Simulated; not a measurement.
# Diamond-structure Si, size series (216 atoms): from LDA to hybrid functionals, part 2 of 2

Aim: see how levels and forces of diamond-structure Si, size series (216 atoms) change from semilocal to hybrid functionals, and at what cost.

Kohn-Sham DFT, PBE, PAW (set soft_2), plane waves.

The cell: 216 Si. Sampling is at Γ alone, for a cell whose shortest periodic width is 16 Å.

So far. Step 9 (Another try, on a changed input): The fault in the input: a grid far too coarse (support_functions.accuracy = "medium" and support_functions.spacing = 0.6). The fix is to leave the spacing at the level's default. Step 10 (With scf.occupations.method = "tetrahedron" and …): The program set the tetrahedra aside and kept another filling, so they aren't tested. Forces differ from the reference by 18 meV/Å r.m.s., 2.2 % of their size.

## 12. What the reference run shows (continued)

Valence density in the ac plane at fractional y = 0.001, with atoms of Si within 0.2 Å of it. It is the smooth field of the valence electrons, not physical close to the nuclei.

Values in e/Å³, 13 rows by 16 columns, each cell a mean:
```
0.28 0.16 0.08 0.10 0.25 0.28 0.22 0.08 0.08 0.19 0.29 0.27 0.13 0.08 0.13 0.29
0.07 0.18 0.29 0.30 0.12 0.06 0.11 0.27 0.30 0.20 0.07 0.08 0.25 0.28 0.25 0.08
0.05 0.19 0.30 0.29 0.11 0.06 0.11 0.29 0.29 0.20 0.06 0.08 0.26 0.28 0.27 0.08
0.27 0.18 0.10 0.11 0.26 0.28 0.24 0.10 0.10 0.20 0.29 0.27 0.13 0.09 0.13 0.27
0.29 0.19 0.04 0.07 0.27 0.28 0.25 0.06 0.04 0.18 0.28 0.30 0.10 0.04 0.11 0.32
0.13 0.18 0.26 0.26 0.16 0.11 0.14 0.24 0.22 0.14 0.11 0.12 0.18 0.24 0.21 0.14
0.04 0.18 0.27 0.30 0.10 0.03 0.12 0.31 0.28 0.17 0.04 0.06 0.26 0.24 0.29 0.06
0.20 0.17 0.16 0.16 0.18 0.20 0.19 0.20 0.19 0.17 0.21 0.21 0.18 0.20 0.18 0.18
0.27 0.20 0.04 0.06 0.29 0.24 0.26 0.06 0.04 0.18 0.30 0.32 0.12 0.03 0.09 0.31
0.24 0.18 0.15 0.15 0.20 0.22 0.17 0.13 0.15 0.20 0.24 0.22 0.18 0.16 0.15 0.21
0.04 0.19 0.28 0.30 0.10 0.03 0.10 0.29 0.30 0.21 0.05 0.07 0.29 0.25 0.27 0.06
0.11 0.19 0.28 0.25 0.16 0.13 0.16 0.28 0.29 0.20 0.13 0.13 0.23 0.26 0.21 0.12
0.29 0.17 0.05 0.07 0.28 0.27 0.27 0.07 0.06 0.20 0.29 0.30 0.11 0.04 0.11 0.30
```
Columns run along a (16.3 Å), rows up along c (16.3 Å). Atoms in or near the plane, at fractional coordinates: Si at (0.00, 0.00), Si at (0.17, 0.16), Si at (0.00, 0.33), Si at (0.17, 0.51), Si at (0.00, 0.67), Si at (0.16, 0.83), Si at (0.33, 0.00), Si at (0.50, 0.16), Si at (0.33, 0.33), Si at (0.50, 0.50), Si at (0.33, 0.67), Si at (0.50, 0.83), Si at (0.67, 0.00), Si at (0.83, 0.17) and more.

Electrostatic potential energy in the ac plane at fractional y = 0.001, with atoms of Si within 0.2 Å of it. With pseudopotentials it is smooth inside the atoms' cores, unlike the true potential.

Ten even steps from '0' (-52 eV) to '9' (10 eV), each cell a mean:
```
13799999999998532589999999999842368999999999852
88999999999999999999999999999999999999999999998
99999987678999999999998767899999999998766899999
99999840016999999999983001699999999996100389999
99999852247999999999985224799999999998423589999
99999998899999999999999889999999999999988999999
66899999999998754689999999999876689999999999987
00489999999997200279999999998610048999999999961
23689999999998644689999999999742368999999999974
88999999999999999999999999999998999999999999999
99999975468999999999987668999999999999767899999
99999830016999999999972003899999999996200489999
99999864358999999999974225899999999997312589999
99999999999999999999998889999999999999888999999
67899999999999766799999999999875679999999999987
00489999999997200279999999999720037999999999961
23689999999998522489999999999853368999999999973
88999999999999988999999999999999999999999999999
99999987678999999999998778999999999998766899999
99999840016999999999973003799999999985000489999
99999852237999999999984114899999999997323689999
99999998899999999999999889999999999999989999999
78999999999999766789999999999876689999999999987
01699999999997300169999999999610038999999999840
```
Columns run along a (16.3 Å; values clipped at the 3rd and 97th percentile), rows up along c (16.3 Å). Atoms in or near the plane, at fractional coordinates: Si at (0.00, 0.00), Si at (0.17, 0.16), Si at (0.00, 0.33), Si at (0.17, 0.51), Si at (0.00, 0.67), Si at (0.16, 0.83), Si at (0.33, 0.00), Si at (0.50, 0.16), Si at (0.33, 0.33), Si at (0.50, 0.50), Si at (0.33, 0.67), Si at (0.50, 0.83), Si at (0.67, 0.00), Si at (0.83, 0.17) and more.

Löwdin charges run from +0.02 to +0.05 e, about a mean that is the spilled charge alone. The largest share in the top eV of filled states is Si p (100 % of the projected weight), and in the lowest eV of empty states Si p (68 % of the projected weight).

## 13. Distances and neighbours

Bonds and neighbours are counted at the geometry of the runs.

Density 2.33 g/cm³, 20.02 Å³ an atom.

Pair distribution function in bins of 0.1 Å:

```
r (Å)  total
 2.05   0.00
 2.15   0.09
 2.25   2.64
 2.35   6.12
 2.45   2.50
 2.55   0.18
 2.65   0.00
 2.75   0.00
 2.85   0.00
 2.95   0.00
 3.05   0.00
 3.15   0.00
 3.25   0.00
 3.35   0.00
 3.45   0.00
 3.55   0.00
 3.65   0.33
 3.75   3.54
 3.85   6.55
 3.95   2.42
 4.05   0.14
 4.15   0.00
 4.25   0.03
 4.35   0.68
 4.45   3.91
 4.55   4.00
 4.65   0.80
 4.75   0.00
 4.85   0.00
 4.95   0.00
 5.05   0.00
 5.15   0.00
 5.25   0.13
 5.35   0.94
 5.45   1.68
 5.55   0.47
 5.65   0.03
 5.75   0.26
 5.85   1.98
 5.95   2.52
 6.05   0.66
 6.15   0.04
 6.25   0.00
 6.35   0.00
```

Bonds by pair of elements; cutoffs follow the first minimum of g(r), held within bounds set by covalent radii, and pairs that aren't listed don't count as bonded:

```
pair A-B  cutoff (Å)  bonds  mean length (Å)  spread (Å)  shortest (Å)  B about A  A about B
   Si-Si        2.88    432             2.35        0.07          2.18          4          4
```

How many atoms have how many bonded neighbours:

```
element  mean    4
     Si     4  216
```

Rings of the network by King's shortest-path rule, up to 12 atoms, one path for each pair of neighbours; H, halogens, alkali and alkaline-earth atoms are left out, and the last column divides by all other atoms, bonded or not:

```
ring size (atoms)  rings  per network atom
                6    431              2.00
```

By these cutoffs all Si atoms have 4 bonded neighbours. All rings counted have 6 atoms.

A closer look about Si208, picked at random: 10 atoms, nearest first, numbered in the order of the input, with positions taken from that point.

```
 atom      x      y      z  distance (Å)  bonds  Löwdin charge (e)     Fx     Fy  Fz (eV/Å)
Si208   0.00   0.00   0.00          0.00      4               0.04   2.19   0.33      -0.48
Si157  -1.22   1.38   1.26          2.23      4               0.04  -0.99   0.51       1.50
Si207  -1.16  -1.36  -1.36          2.25      4               0.04  -1.96   0.61       0.00
 Si59   1.48  -1.28   1.35          2.37      4               0.03  -1.17  -1.67      -1.05
  Si9   1.51   1.37  -1.41          2.48      4               0.03  -0.83   0.09       0.33
Si202  -2.56  -2.71   0.01          3.73      4               0.03  -0.25  -0.30      -0.43
Si204  -2.60  -0.05   2.71          3.75      4               0.03  -0.56   1.65      -0.57
Si198   0.09  -2.66  -2.65          3.76      4               0.04   0.81  -1.15      -1.55
Si196  -2.61   0.10  -2.73          3.78      4               0.04   0.64  -2.23      -0.44
Si154  -2.61   2.76  -0.08          3.80      4               0.03   0.40  -0.39      -0.02
```

The column of bonds counts only the pairs Si-Si within 2.88 Å; other neighbours, such as metal atoms beside each other in a compound, aren't counted, and periodic images can show an atom twice.

## 14. What came out

```json
{
  "free energy per atom": "-635.7423 eV/atom",
  "density": "2.329 g/cm³",
  "pressure": "2.718 GPa",
  "r.m.s. force component": "0.8198 eV/Å",
  "gap (highest filled to lowest empty level)": "0.4489 eV",
  "wall time of the 7 DFT runs": "43 min"
}
```

In words: In order of size, the gap is 0.346 eV (PBEsol), 0.354 eV (LDA), 0.449 eV (PBE), 0.626 eV (r2SCAN) and 0.996 eV (HSE06, in support functions). Among the changes of functional, dispersion, potentials or spin set against this reference that can be judged, functional LDA moves the forces most, by 35 meV/Å r.m.s. (4.2 %). Left aside here: functional HSE06, support functions (51 meV/Å). The gap changes by +0.55 eV with HSE06 (besides, the basis becomes support functions).

The highest filled and lowest empty levels differ by 0.449 eV at Γ alone; the mesh holds the band edges only if they fold onto it, so the gap at this level can be narrower or closed, while semilocal functionals tend to narrow gaps against experiment. With the cutoffs above, all Si atoms have 4 bonded neighbours.

Caveats: The geometry was built by rule, was displaced at random and isn't relaxed at this level: its force components are 0.82 eV/Å r.m.s. The pressure of 2.7 GPa belongs to a cell and atoms that aren't relaxed at this level. Charged cells carry a uniform neutralising background, with no correction for images.

Wall times in the study that this comes from, which may hold more runs than are used here (Si, 216 atoms, k-mesh 1×1×1), all on 4 threads of Arm Neoverse V1, shared host:

| run | level | charge | cutoff | wall time |
| --- | --- | --- | --- | --- |
| SCF and DOS | PBE | 0 | 420 eV | 3 min |
| SCF and DOS | r2SCAN | 0 | 500 eV | 6.6 min |
| SCF and DOS | LDA | 0 | 420 eV | 2.5 min |
| SCF and DOS | HSE06, medium-accuracy support functions | 0 | 420 eV | 24 min |
| SCF and DOS | PBEsol | 0 | 420 eV | 2.6 min |
| SCF (altered settings) | PBE, medium-accuracy support functions | 0 | 420 eV | 69 s |
| SCF and DOS | PBE | -1 | 420 eV | 3 min |

[Logs are printed without paths, hosts, clocks, repeated set-up lines and the standing remarks that a program may print on its own settings, such as how far it seeks lower states.]

[Hosts, paths, dates, database ids (printed as entryN), source tags and the programs' standing remarks are cut or masked in the printed files.]
